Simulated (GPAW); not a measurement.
Entries from a set of simulations; values are calculated unless marked as measured.

### Ga K-edge XANES of zinc-blende (GaAs)₁₋ₓ(GaP)ₓ at x = 0.125

The cell holds 16 atoms: 8 Ga, 7 As and 1 P. Cell: a = 7.959 Å, b = 7.959 Å, c = 7.959 Å, α = 60.0°, β = 60.0°, γ = 60.0°. 16-atom zinc-blende cell, 1 of 8 As sites taken by P at random, lattice constants typed for the ends and interpolated (Vegard), atoms relaxed.

| Property | Result |
| --- | --- |
| method | X-ray absorption from dipole matrix elements to empty bands, plane-wave PAW LDA (and 2 further levels or steps) |
| program | GPAW 26.7.0 |
| settings of one run | absorber element Ga, edge K, core hole XCH, cutoff 400 eV, 3×3×3 k-mesh, smearing width 0.04 eV, charge keyword -1 e, hole distance 7.959 Å, k mesh spectrum 4×4×4, empty bands 182, core width tabulated 1.82 eV |
| cost | 4 runs, 8.3 min in all on 4 MPI ranks of Arm Neoverse V2, shared host (the runs of this entry) |
| absorber and edge | Ga K, atom 1 of the ground-state input (counted from 1) |
| surroundings | 4 As at 2.44 Å (tetrahedral) |
| highest intensity below 24 eV | 4.4 eV above the zero, height 1.85 |

The Ga K edge of atom 1, with 4 As at 2.44 Å (tetrahedral), has its highest intensity of the first 24 eV at 4.4 eV above the zero, 1.9 times the mean level of the first 20 eV (Gaussian full width 1.82 eV up to 4 eV, rising linearly to 3.5 eV at 25 eV). The script folds with a Gaussian, whereas the core hole's own line is a Lorentzian, so the onset is too steep and the first peak too high.

[Hosts, paths, dates, database ids (printed as entryN), source tags and the programs' standing remarks are cut or masked in the printed files.]

[Lists of maxima count a maximum above −3 eV only where it reaches 4 % of the highest in the window and stands out from its surroundings by 2 % of it (1.5 % where it reaches 55 %); shoulders and weaker maxima are passed over, and of the rest the first, up to two pre-edge ones and the few strongest are named.]
